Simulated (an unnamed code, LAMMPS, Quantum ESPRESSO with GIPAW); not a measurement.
# Si6B8CaO25: from melt to NMR spectrum

Aim: build a small model, relax it by DFT, and compute the NMR parameters of every atom, sorted by its surroundings. The system is a borosilicate glass of 40 atoms, Si6B8CaO25. Measured values for like units in real glasses exist for 11B in B[3]; they stand at the end.

Most raw output is cut from this account.

### 1. Melt and quench

A glass has no crystal structure to start from, so one is made by melting and cooling. A pair potential does this in seconds, where DFT would need days.

6 SiO2, 4 B2O3 and 1 CaO are placed at random in a cube, melted at 2200 K and cooled at 10 K/ps under a pair potential with partial charges, then annealed from 600 K and put through a short minimisation. The parameters are a working set for making starting structures, not a validated force field for this composition.

Contents of glass.data:

```
glass

40 atoms
4 atom types

0 8.1683 xlo xhi
0 8.1683 ylo yhi
0 8.1683 zlo zhi

Masses

1 28.085 # Si
2 10.810 # B
3 40.078 # Ca
4 15.999 # O

Atoms # charge

1 1 1.8900 4.3971 3.6894 0.7472
2 1 1.8900 6.9232 0.4570 4.0717
3 1 1.8900 4.3642 5.5496 0.7306
4 1 1.8900 0.9188 3.9838 7.2514
5 1 1.8900 0.3233 4.0772 2.2246
6 1 1.8900 3.2521 5.7544 4.7712
7 2 1.4175 1.2625 7.9001 1.0444
8 2 1.4175 0.6191 1.3053 3.6716
9 2 1.4175 6.3004 2.7174 6.0679
10 2 1.4175 3.4385 0.3472 3.8944
11 2 1.4175 7.6641 6.1368 7.7814
12 2 1.4175 1.8142 5.9913 2.2526
13 2 1.4175 5.0029 6.1430 7.2645
14 2 1.4175 7.5523 4.9604 5.1063
15 3 0.9450 7.2580 5.0496 3.2704
16 4 -0.9450 6.5858 1.4519 1.9914
17 4 -0.9450 3.9632 1.8102 7.7646
18 4 -0.9450 1.4497 5.4178 0.5925
19 4 -0.9450 4.1896 2.4477 3.9717
20 4 -0.9450 7.1594 0.7522 6.8793
21 4 -0.9450 0.9081 2.0958 2.0938
22 4 -0.9450 3.1738 1.7114 2.3011
23 4 -0.9450 4.4331 8.1296 5.7348
24 4 -0.9450 3.1353 3.5530 5.6343
[... 13 lines left out ...]
38 4 -0.9450 6.4651 7.2066 0.3729
39 4 -0.9450 4.8891 6.4307 4.6249
40 4 -0.9450 0.5183 2.9184 5.5068
```

Contents of in.glass:

```
units metal
atom_style charge
boundary p p p
read_data glass.data
pair_style hybrid/overlay coul/dsf 0.25 8.0 buck 7.0 pedone 4.0
pair_coeff * * coul/dsf
pair_coeff 1 1 pedone 0.0 1.0 1.0 20.0 # short-range wall
pair_coeff 1 2 buck 337.7 0.29 0.0 # Si-B
pair_coeff 1 2 pedone 0.0 1.0 1.0 20.0 # short-range wall
pair_coeff 1 3 pedone 0.0 1.0 1.0 20.0 # short-range wall
pair_coeff 1 4 buck 50306.1 0.161 46.2978 # Si-O
pair_coeff 1 4 pedone 0.0 1.0 1.0 0.3 # short-range wall
pair_coeff 2 2 buck 484.4 0.35 0.0 # B-B
pair_coeff 2 2 pedone 0.0 1.0 1.0 20.0 # short-range wall
pair_coeff 2 3 pedone 0.0 1.0 1.0 20.0 # short-range wall
pair_coeff 2 4 buck 206941.81 0.124 35.0018 # B-O
pair_coeff 2 4 pedone 0.0 1.0 1.0 0.3 # short-range wall
pair_coeff 3 3 pedone 0.0 1.0 1.0 20.0 # short-range wall
pair_coeff 3 4 buck 155667.7 0.178 42.2597 # Ca-O
pair_coeff 3 4 pedone 0.0 1.0 1.0 0.3 # short-range wall
pair_coeff 4 4 buck 9022.79 0.265 85.0921 # O-O
pair_coeff 4 4 pedone 0.0 1.0 1.0 30.0 # short-range wall
neigh_modify every 1 delay 0 check yes one 4000
minimize 1e-6 1e-6 300 3000
reset_timestep 0
timestep 0.001
velocity all create 2200 6076 mom yes rot yes
thermo_style custom step temp pe press vol density
thermo 5000
fix 1 all nvt temp 2200 2200 0.1
run 20000
unfix 1
timestep 0.002
thermo 7916
dump 1 all custom 19000 quench.dump id type xs ys zs
dump_modify 1 sort id
fix 2 all nvt temp 2200 300 0.1
run 95000
unfix 2
undump 1
thermo 2500
fix 3 all nvt temp 600 300 0.1
run 15000
unfix 3

minimize 1e-10 1e-8 2000 20000
write_dump all custom final.dump id type xs ys zs modify sort id
```

On the command line:

```sh
lmp -in in.glass -log none -nocite
```

### 2. Relaxing the model

Shieldings move by ppm for hundredths of an ångström, so the atoms must first be relaxed by DFT. Cell and atoms are free.

This step: DFT, PBE, plane waves, PAW, scalar-relativistic, relaxation; PAW set soft_1 (unnamed code).

Contents of input.yaml:

```yaml
crystal:
  lattice:
    - [8.1683, 0.0, 0.0]
    - [0.0, 8.1683, 0.0]
    - [0.0, 0.0, 8.1683]
  atoms:
    - { symbol: Si, position: [0.316236, 0.147441, 0.120773] }
    - { symbol: Si, position: [0.772714, 0.757106, 0.550266] }
    - { symbol: Si, position: [0.679362, 0.987967, 0.105423] }
    - { symbol: Si, position: [0.154259, 0.357567, 0.817491] }
    - { symbol: Si, position: [0.597649, 0.608515, 0.110025] }
    - { symbol: Si, position: [0.433274, 0.932954, 0.629789] }
    - { symbol: B, position: [0.902588, 0.049822, 0.369729] }
    - { symbol: B, position: [0.173243, 0.139784, 0.519381] }
[... 28 atom lines left out ...]
    - { symbol: O, position: [0.803844, 0.079437, 0.234304] }
    - { symbol: O, position: [0.020319, 0.81907, 0.975674] }
    - { symbol: O, position: [0.284575, 0.010237, 0.516756] }
    - { symbol: O, position: [0.957531, 0.378729, 0.85169] }
  symmetry: { detect: false }
kpoints:
  mp_grid: { grid: [2, 2, 2] }
scf:
  occupations: { method: fermi_dirac, width: 0.05 }
hamiltonian:
  xc: pbe
  pseudopotentials: { kind: paw, paw: { folder: soft_1 } }
output:
  forces: true
  stress: true
relax:
  f_tol: 0.04
  max_steps: 100
  escape_saddle: false
  cell: { stress_tol: 0.4, fix: [] }
```

On the command line:

```sh
dft run input.yaml --threads 4 --pin off --max-ram 14336MiB --backend cpu --events-out ev --progress --plain --runs-dir out
```

It took 3.9 min on 4 threads of Arm Neoverse V2, shared host; peak memory 2 GiB; 15 min of CPU time.

The steps of the relaxation (22 of 25):

| step | energy less that of the first step (eV) | largest force component (eV/Å) | pressure (GPa) | volume (Å³) |
| --- | --- | --- | --- | --- |
| 1 | 0.0000 | 2.8102 | -7.96 | 545.00 |
| 2 | -1.7436 | 1.3401 | -3.57 | 527.23 |
| 3 | -2.4574 | 0.9802 | 1.20 | 509.90 |
| 4 | -2.6703 | 0.7921 | 1.32 | 510.09 |
| 6 | -2.9395 | 0.3896 | -0.53 | 509.36 |
| 7 | -3.0403 | 0.2835 | -0.52 | 506.17 |
| 8 | -3.1046 | 0.2520 | -0.14 | 504.70 |
| 9 | -3.1869 | 0.4605 | -0.37 | 506.25 |
| 10 | -3.2491 | 0.2535 | 0.16 | 502.39 |
| 11 | -3.2876 | 0.1556 | 0.24 | 500.13 |
| 12 | -3.3033 | 0.2914 | -0.19 | 499.07 |
| 14 | -3.3238 | 0.2150 | 0.31 | 499.19 |
| 15 | -3.3266 | 0.2363 | 0.32 | 498.07 |
| 16 | -3.3304 | 0.0927 | 0.01 | 498.77 |
| 17 | -3.3307 | 0.1118 | -0.08 | 499.06 |
| 18 | -3.3324 | 0.0293 | -0.01 | 498.80 |
| 19* | -3.3601 | 0.0278 | 0.01 | 498.80 |
| 20 | -3.3690 | 0.0523 | -0.02 | 499.09 |
| 22 | -3.3737 | 0.0422 | -0.03 | 499.68 |
| 23 | -3.3743 | 0.0412 | -0.01 | 499.70 |
| 24 | -3.3750 | 0.0225 | 0.01 | 499.65 |
| 25* | -3.3803 | 0.0224 | 0.03 | 499.65 |

Relaxation steps marked * repeat the geometry before them on a plane-wave basis chosen anew for their cell, so energy and pressure can jump there. Other such steps can lie between the rows shown.

| cell as run | before | after | change |
| --- | --- | --- | --- |
| a (Å) | 8.168 | 7.935 | -2.9 % |
| b (Å) | 8.168 | 7.325 | -10.3 % |
| c (Å) | 8.168 | 8.657 | +6.0 % |
| α (°) | 90.00 | 89.13 | -1.0 % |
| β (°) | 90.00 | 96.29 | +7.0 % |
| γ (°) | 90.00 | 87.85 | -2.4 % |
| volume (Å³/atom) | 13.62 | 12.49 | -8.3 % |

The atoms that moved most (Å, as changes of fractional coordinates times the final cell):

| atom | dx | dy | dz | length |
| --- | --- | --- | --- | --- |
| Ca15 | -0.652 | 0.149 | -0.272 | 0.722 |
| O18 | -0.584 | 0.075 | -0.022 | 0.589 |
| O34 | 0.479 | -0.211 | -0.034 | 0.525 |
| O32 | -0.368 | 0.338 | 0.003 | 0.499 |
| O38 | 0.389 | 0.157 | -0.261 | 0.495 |
| O36 | -0.314 | -0.356 | 0.133 | 0.493 |
| O33 | 0.434 | -0.137 | 0.041 | 0.457 |
| O27 | -0.122 | -0.292 | 0.264 | 0.412 |

The relaxed structure:

```
Si B Ca O
1.0
     7.92030    0.14469   -0.45499
     0.14469    7.32305    0.06455
    -0.45499    0.06455    8.64446
Si B Ca O
6 8 1 25
Direct
  0.32800 0.14883 0.11361
  0.78810 0.76037 0.56644
  0.69112 0.98737 0.10502
  0.12818 0.35364 0.81394
  0.59240 0.58300 0.09590
  0.44910 0.91730 0.62856
  0.90240 0.05978 0.38454
  0.16047 0.12182 0.54157
  0.56744 0.28082 0.64535
  0.48940 0.36017 0.34103
  0.34148 0.64649 0.84316
  0.12677 0.83180 0.10945
  0.90294 0.86306 0.88503
  0.76904 0.42137 0.86206
  0.95842 0.47885 0.29550
  0.03809 0.17535 0.41578
  0.51790 0.11115 0.06172
  0.07533 0.70836 0.20395
  0.52920 0.35243 0.49810
  0.57820 0.79761 0.53377
  0.75137 0.49294 0.00901
  0.34931 0.27549 0.27148
  0.84019 0.77503 0.75501
  0.21647 0.54383 0.76996
  0.54275 0.10425 0.68703
  0.65173 0.78078 0.16035
  0.16732 0.21442 0.67649
  0.20937 0.26566 0.98006
  0.79361 0.98106 0.95481
  0.87253 0.94480 0.49891
  0.24615 0.96100 0.15873
  0.62659 0.39768 0.76165
  0.40278 0.79794 0.77782
  0.59249 0.45615 0.25252
  0.85817 0.58023 0.49584
  0.41166 0.59098 0.99118
  0.80458 0.09204 0.24506
  0.06748 0.83984 0.94775
  0.27243 0.98114 0.52036
  0.92612 0.37472 0.82321
```

### 3. Field gradients

Quadrupolar couplings follow from the ground-state density, with its shape near the nuclei restored by PAW, so they come from a single point.

This step: DFT, PBE, plane waves, PAW, scalar-relativistic, field gradients; PAW set soft_1, on the relaxed atoms.

Contents of input.yaml:

```yaml
crystal:
  lattice:
    - [7.92029927, 0.14469365, -0.45498954]
    - [0.14469365, 7.32304541, 0.06455351]
    - [-0.45498954, 0.06455351, 8.64446228]
  atoms:
    - { symbol: Si, position: [0.32800265, 0.14882894, 0.11361311] }
    - { symbol: Si, position: [0.78809964, 0.76037143, 0.56644249] }
[... 32 atom lines left out ...]
    - { symbol: O, position: [0.85816514, 0.5802324, 0.49583635] }
    - { symbol: O, position: [0.41166353, 0.5909811, 0.99117903] }
    - { symbol: O, position: [0.80457728, 0.0920407, 0.24506188] }
    - { symbol: O, position: [0.06747837, 0.83983752, 0.94775328] }
    - { symbol: O, position: [0.27243408, -0.01885724, 0.52035783] }
    - { symbol: O, position: [0.92612218, 0.37472408, 0.82320801] }
  symmetry: { detect: false }
kpoints:
  mp_grid: { grid: [2, 2, 2] }
scf:
  occupations: { method: fixed }
hamiltonian:
  xc: pbe
  pseudopotentials: { kind: paw, frozen_core: stored, paw: { folder: soft_1 } }
output:
  forces: true
  stress: true
  efg: { quadrupole_moments_barn: { B: 0.04059, Ca: -0.0408, O: -0.02558 } }
  write_density: true
  write_potential: true
  elf: true
  volumetric_format: npy
```

It took 18 s on 4 threads; peak memory 1.8 GiB.

The largest coupling is 7.6 MHz, on O19 (bridging B-O-B).

Valence density in the ac plane at fractional y = 0.375, with atoms of Si and B and O within 0.2 Å of it. It is the smooth field of the valence electrons, not physical close to the nuclei.

Values in e/Å³, 13 rows by 16 columns, each cell a mean:
```
0.2 0.2 0.5 0.7 0.3 0.1 0.0 0.0 0.0 0.0 0.1 0.4 0.5 0.3 0.3 0.3
1.0 0.3 0.3 0.4 0.2 0.1 0.0 0.0 0.1 0.3 0.6 0.6 0.5 1.0 3.1 3.4
1.2 0.3 0.2 0.3 0.2 0.1 0.0 0.0 0.4 2.7 4.6 1.8 0.6 1.2 4.8 4.7
0.3 0.2 0.3 0.3 0.1 0.0 0.0 0.1 0.6 2.9 3.8 1.1 0.2 0.2 0.6 0.5
0.0 0.1 0.1 0.1 0.0 0.0 0.0 0.1 0.4 0.7 0.5 0.2 0.0 0.0 0.0 0.0
0.0 0.0 0.0 0.0 0.0 0.0 0.1 0.7 2.2 1.6 0.3 0.1 0.0 0.0 0.0 0.0
0.0 0.0 0.0 0.0 0.0 0.0 0.2 1.9 5.9 3.3 0.4 0.1 0.0 0.0 0.0 0.0
0.1 0.1 0.0 0.0 0.0 0.1 0.2 0.9 1.7 0.8 0.2 0.0 0.0 0.0 0.1 0.1
0.5 0.1 0.0 0.0 0.2 0.4 0.6 0.6 0.7 0.8 0.4 0.1 0.0 0.1 0.4 0.9
0.5 0.1 0.0 0.1 0.3 0.8 0.8 0.5 1.0 1.7 1.0 0.2 0.0 0.1 0.4 0.9
0.1 0.0 0.0 0.0 0.1 0.3 0.2 0.1 0.3 0.6 0.4 0.1 0.0 0.0 0.1 0.1
0.0 0.0 0.0 0.1 0.1 0.1 0.0 0.0 0.1 0.1 0.1 0.1 0.1 0.1 0.0 0.0
0.0 0.1 0.2 0.4 0.3 0.1 0.0 0.0 0.0 0.0 0.1 0.3 0.5 0.2 0.1 0.0
```
Columns run along a (7.9 Å), rows up along c (8.7 Å). Atoms in or near the plane, at fractional coordinates: Si at (0.13, 0.81), B at (0.49, 0.34), O at (0.53, 0.50), O at (0.63, 0.76), O at (0.93, 0.82).

Electrostatic potential energy in the ac plane at fractional y = 0.375, with atoms of Si and B and O within 0.2 Å of it. With pseudopotentials it is smooth inside the atoms' cores, unlike the true potential.

Ten even steps from '0' (-35 eV) to '9' (10 eV), each cell a mean:
```
9988889999999998888999
9876789999999998546888
7521378999999986103423
3112058999999755102000
3133058999996102445100
6200278999993002788534
8645789999984015999999
9888899999876568999999
9999999999875689999999
9999999999876789999999
9999999999722699999999
9999999998300499999999
9999999998300599999999
8899999998524899999988
7889999985104899999877
5789999973002799998765
4789999874003689998643
5789999777554369998754
7889999988886689998776
8899999999999999999888
9999999999999999999998
9999999999999999999999
9999999999999999999999
9999999999999999999999
```
Columns run along a (7.9 Å; values clipped at the 3rd and 97th percentile), rows up along c (8.7 Å). Atoms in or near the plane, at fractional coordinates: Si at (0.13, 0.81), B at (0.49, 0.34), O at (0.53, 0.50), O at (0.63, 0.76), O at (0.93, 0.82).

### 4. Ground state in pw.x

gipaw.x reads the ground state of pw.x, so the SCF is repeated there with files that carry the core reconstruction and a tight threshold. One k-point at (¼, ¼, ¼) stands for the zone, which converges faster than Γ at the same cost.

A patched development version of Quantum ESPRESSO. The PAW files were made with ld1.x from the pslibrary 1.0.0 recipes, with GIPAW reconstruction switched on.

Contents of scf.in:

```
&control
  calculation = 'scf'
  prefix = 'x'
  outdir = './tmp/'
  pseudo_dir = './'
/
&system
  ibrav = 0
  nat = 40
  ntyp = 4
  ecutwfc = 50
  ecutrho = 330
  nbnd = 104
  nosym = .true.
/
&electrons
  conv_thr = 1.0d-09
  mixing_beta = 0.7
  electron_maxstep = 100
/
ATOMIC_SPECIES
  Si 28.085 Si.pbe-n-kjpaw_psl.1.0.0-gipaw.UPF
  B 10.810 B.pbe-n-kjpaw_psl.1.0.0-gipaw.UPF
  Ca 40.078 Ca.pbe-spn-kjpaw_psl.1.0.0-gipaw.UPF
  O 15.999 O.pbe-n-kjpaw_psl.1.0.0-gipaw.UPF
CELL_PARAMETERS angstrom
  7.92029927 0.14469365 -0.45498954
  0.14469365 7.32304541 0.06455351
  -0.45498954 0.06455351 8.64446228
ATOMIC_POSITIONS crystal
  Si 0.32800265 0.14882894 0.11361311
  Si 0.78809964 0.76037143 0.56644249
  Si 0.69111959 0.98737175 0.10502343
  Si 0.12818407 0.35363713 0.81394343
  Si 0.59239708 0.58300178 0.09590317
  Si 0.44910222 0.91730035 0.62856095
  B 0.90240432 0.05977767 0.38453810
  B 0.16047229 0.12182037 0.54156932
[... 28 atom lines left out ...]
  O 0.80457728 0.09204070 0.24506188
  O 0.06747837 0.83983752 0.94775328
  O 0.27243408 -0.01885724 0.52035783
  O 0.92612218 0.37472408 0.82320801
K_POINTS crystal
  1
  0.25 0.25 0.25 1
```

On the command line:

```sh
mpirun -np 4 pw.x -in scf.in > scf.out
```

### 5. Magnetic response

A weak, long-wave magnetic field induces currents, and the field that they make at each nucleus is its shielding.

Contents of nmr.in:

```
&inputgipaw
  job = 'nmr'
  prefix = 'x'
  tmp_dir = './tmp/'
  restart_mode = 'from_scratch'
  verbosity = 'low'
  q_gipaw = 0.01
  spline_ps = .true.
  conv_threshold = 1.0d-12
  use_nmr_macroscopic_shape = .false.
  pawproj(1) = .true.
  pawproj(2) = .true.
  pawproj(3) = .true.
  pawproj(4) = .true.
/
```

On the command line:

```sh
mpirun -np 4 gipaw.x -in nmr.in > nmr.out
```

This build of gipaw.x prints that it isn't audited and that its numbers are no references by themselves.

The f-sum rule, a check on cutoff and mesh, is missed by at most 0.033 electrons on its diagonal, or 8.2e-4 an atom. Its off-diagonal terms don't vanish on a single k-point.

[end of part 1 of 2]

[Logs are printed without paths, hosts, clocks, repeated set-up lines and the standing remarks that a program may print on its own settings, such as how far it seeks lower states.]

[Hosts, paths, dates, database ids (printed as entryN), source tags and the programs' standing remarks are cut or masked in the printed files.]

[Where a shifted k mesh is named, it is that of the shielding runs; field gradients and relaxations by the unnamed code can have run on the unshifted mesh.]

[This study's Quantum ESPRESSO runs used a patched development version (8.0dev).]
